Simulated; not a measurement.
# Angle-resolved view of PtSe2 on SnS2, part 3 of 5

Wanted: the spectral function of PtSe2 on SnS2 in each sheet's zone.

DFT, PBEsol, plane-wave PAW, default files, scalar-relativistic (the session's first sound run).

So far, work function, upper face (eV): step 2 (relaxation) 5.43.

## (3) Effective bands (continued)

From the Fermi level. Planar mean, electrostatic potential against z:

z (Å), planar mean, electrostatic potential (eV) and a bar from the least value:
```
        0        5.4 ##############################
        1        5.4 ##############################
        2        5.4 ##############################
        3        5.4 ##############################
        4        5.4 ##############################
        5        5.3 ##############################
        6        4.8 #############################
        7       -3.7 ###############
        8       -6.0 ###########
        9       -2.8 #################
       10       -6.1 ###########
       11        1.4 #######################
       12        0.1 #####################
       13       -4.7 ##############
       14      -13.0 
       15       -4.6 ##############
       16       -0.1 #####################
       17        5.1 ##############################
       18        5.4 ##############################
       19        5.4 ##############################
       20        5.4 ##############################
       21        5.4 ##############################
       22        5.4 ##############################
```

Shapes are the site's partial DOS without matrix elements, which overweights lines from ligand s bands. Table of intensity by emission energy less the core level's binding energy, zero at the top of the filled bands on the mesh; read off at these points; 7 of 11 lines; values in % of the unpolarised maximum:

```csv
emission energy less the core level's binding energy (eV),Se K-beta valence,"Se K-beta valence, E along x","Se K-beta valence, E along y","Se K-beta valence, E along z",Se L3-N1,Pt L-beta5,S K-beta
-23.0,0.876,0.867,0.867,0.895,0.379,2.60,0.190
-22.0,0.981,0.970,0.970,1.00,0.468,2.91,0.975
-21.0,1.10,1.09,1.09,1.13,0.593,3.29,0.181
-20.0,1.26,1.24,1.24,1.29,0.776,3.76,0.141
-19.0,1.45,1.43,1.43,1.50,1.06,4.34,0.148
-18.0,1.70,1.66,1.66,1.78,1.55,5.09,0.169
-17.0,2.05,1.98,1.98,2.19,2.49,6.07,0.203
-16.0,2.60,2.45,2.45,2.89,4.75,7.39,0.272
-15.0,3.59,3.25,3.25,4.27,13.3,9.17,0.642
-14.0,5.04,4.47,4.47,6.20,41.6,11.4,1.40
-13.0,5.96,5.38,5.38,7.12,96.8,13.7,1.40
-12.0,6.03,5.77,5.77,6.54,35.5,15.8,0.786
-11.0,6.83,6.91,6.91,6.69,9.11,18.4,0.755
-10.0,9.01,9.36,9.36,8.31,4.09,22.6,1.15
-9.0,13.3,14.1,14.1,11.8,2.43,29.4,2.95
-8.0,22.3,24.1,24.1,18.8,1.83,40.3,12.9
-7.0,42.8,47.0,47.0,34.4,2.07,56.0,10.9
-6.0,76.7,83.5,83.5,63.0,3.93,75.0,17.1
-5.0,95.4,100,100,86.2,5.76,91.2,30.4
-4.0,90.6,91.7,91.7,88.5,5.85,99.4,45.4
-3.0,85.6,85.6,85.6,85.7,4.32,97.7,52.5
-2.0,95.0,89.3,89.3,107,4.16,86.1,99.7
-1.3,100.0,90.1,90.1,120,2.56,74.1,38.6
-1.0,98.8,88.1,88.1,120,1.98,68.6,23.5
0.0,70.4,61.6,61.6,88.1,0.865,51.0,7.54
1.0,34.7,30.6,30.6,43.0,0.458,36.6,2.45
```

Sums over each group's atoms; left-over states aren't shared out by site. Site centres, by row:

```csv
group,element,shell,occupied states,centre of occupied part (eV),centre up to the window's top (eV)
upper,Se,4s,3.764,-12.07,-11.66
upper,Se,4p,8.434,-3.235,-1.964
upper,Pt,6s,0.7818,-7.787,-5.955
upper,Pt,5d,8.701,-3.904,-3.218
lower,S,3s,3.577,-11.89,-10.74
lower,S,3p,9.028,-3.534,-2.524
lower,Sn,5s,1.251,-8.821,-5.309
lower,Sn,5p,1.996,-6.976,-1.422
lower,Sn,4d,9.998,-21.98,-21.97
```

The spectra weight each projected shell by its atomic cross section (Dirac–Hartree–Slater) and angular factor, for unpolarised light with the analyser at 60° from the beam. Broadening, on top of any smearing of the DOS itself: a Gaussian of 0.2 eV and a Lorentzian of 0.05 eV plus 0 times the binding energy (full widths), Fermi edge at 300 K. Each atom is damped by exp[−depth/(λ cos θ)], θ = 45° from the normal, λ from the universal curve. Curves are cut 10 eV under the photon energy, above any shell that the free atom's threshold puts out of reach, or at the lower edge of the window: 11.2 eV at 21.2 eV, 24 eV at 100 eV, 24 eV at 1486.7 eV, 24 eV at 2150 eV and 24 eV at 5950 eV. A star in tables and legends marks shells that hold the states left over by the projection (0.7 % of the filled ones), a stand-in for orbitals that the files don't project on. Dipole terms alone, which is rough above 3 keV; no background, satellites or final-state effects.

Share of each shell in the spectrum's area (%), by photon energy:

```csv
shell,21.2 eV,100 eV,1486.7 eV,2150 eV,5950 eV
Se 4s,0.0,9.5,7.0,8.1,14.5
Se 4p,34.7,8.0,9.8,9.5,8.8
Pt 5d,54.7,48.0,31.7,35.7,40.9
S 3s,0.0,4.2,4.3,4.5,6.0
S 3p,9.5,11.1,2.6,2.0,1.0
Sn 5s,0.0,0.4,0.9,1.2,2.7
Sn 5p,0.9,0.2,0.9,1.0,1.7
Sn 4d,0.0,18.3,42.3,37.4,23.1
```

Cross sections used, in Mb an electron:

```csv
shell,21.2 eV,100 eV,1486.7 eV,2150 eV,5950 eV
Se 4s,-,0.065,0.0011,5.4e-4,6.6e-5
Se 4p,2.0,0.027,6.9e-4,2.9e-4,1.9e-5
Pt 5d,3.6,0.15,0.0022,0.0011,8.3e-5
S 3s,-,0.12,9.8e-4,4.3e-4,3.4e-5
S 3p,1.1,0.13,2.5e-4,8.0e-5,2.5e-6
Sn 5s,0.0091,0.032,6.1e-4,3.2e-4,4.4e-5
Sn 5p,0.64,0.012,3.7e-4,1.8e-4,1.7e-5
Sn 4d,-,0.20,0.0037,0.0013,5.0e-5
```

Regions along c: top from 11.5 to 22.1 Å, bottom from 0.6 to 11.5 Å.

States with weight above 0.08 nearest the zero at K of the zone, within the window kept, -5.9 to 1.9 eV (levels that the program groups as degenerate share a row):

```csv
E (eV),"weight, total","weight, top","weight, bottom"
-3.72,1.00,0.78,0.22
-2.96,1.00,0.99,0.01
-2.79,1.00,0.82,0.17
-2.24,1.00,0.16,0.84
-1.91,1.00,0.16,0.84
-1.36,1.00,0.93,0.07
-1.25,1.00,0.94,0.07
1.06,1.00,0.47,0.53
1.74,1.00,0.92,0.08
1.84,1.00,0.54,0.46
```

States with weight above 0.08 nearest the zero at Γ of the zone, within the window kept, -5.9 to 1.9 eV (levels that the program groups as degenerate share a row):

```csv
E (eV),"weight, total","weight, top","weight, bottom"
-5.65,2.00,2.00,0.00
-5.40,1.00,0.76,0.24
-3.28,2.00,2.00,0.00
-2.44,1.00,0.27,0.73
-2.06,2.00,0.02,1.98
-1.66,2.00,0.02,1.98
-1.47,1.00,0.95,0.05
-0.59,1.00,0.61,0.39
-0.36,2.00,1.97,0.03
1.24,1.00,0.16,0.84
```

States with weight above 0.08 nearest the zero at M of the zone, within the window kept, -5.9 to 1.9 eV (levels that the program groups as degenerate share a row):

```csv
E (eV),"weight, total","weight, top","weight, bottom"
-3.81,1.00,0.02,0.98
-3.32,1.00,0.20,0.80
-2.73,1.00,0.88,0.12
-2.72,1.00,1.00,0.00
-2.47,1.00,0.73,0.27
-2.34,1.00,0.88,0.12
-2.21,1.00,0.79,0.21
-1.71,1.00,0.12,0.88
-1.25,1.00,0.55,0.45
0.05,1.00,0.05,0.95
```

The largest force component on a free atom is 0.092 eV/Å. The relaxation held a dispersion term that this run leaves out, so the two needn't agree; the term doesn't enter the levels.

Run time: 24 s on 4 threads of Arm Neoverse V2, shared host (SCF, states at listed k-points, fields at the nuclei and DOS, PBEsol, SnPtSe2S2, 6 atoms, k-mesh 12×12×1, cutoff 420 eV).

(Part 3 of 5 ends here.)

[Logs are printed without paths, hosts, clocks, repeated set-up lines and the standing remarks that a program may print on its own settings, such as how far it seeks lower states.]

[Hosts, paths, dates, database ids (printed as entryN), source tags and the programs' standing remarks are cut or masked in the printed files.]

[Maps of the electrostatic potential energy from the program leave out the sawtooth potential of an applied field or a dipole correction, so their vacuum need not be flat; work functions include it.]
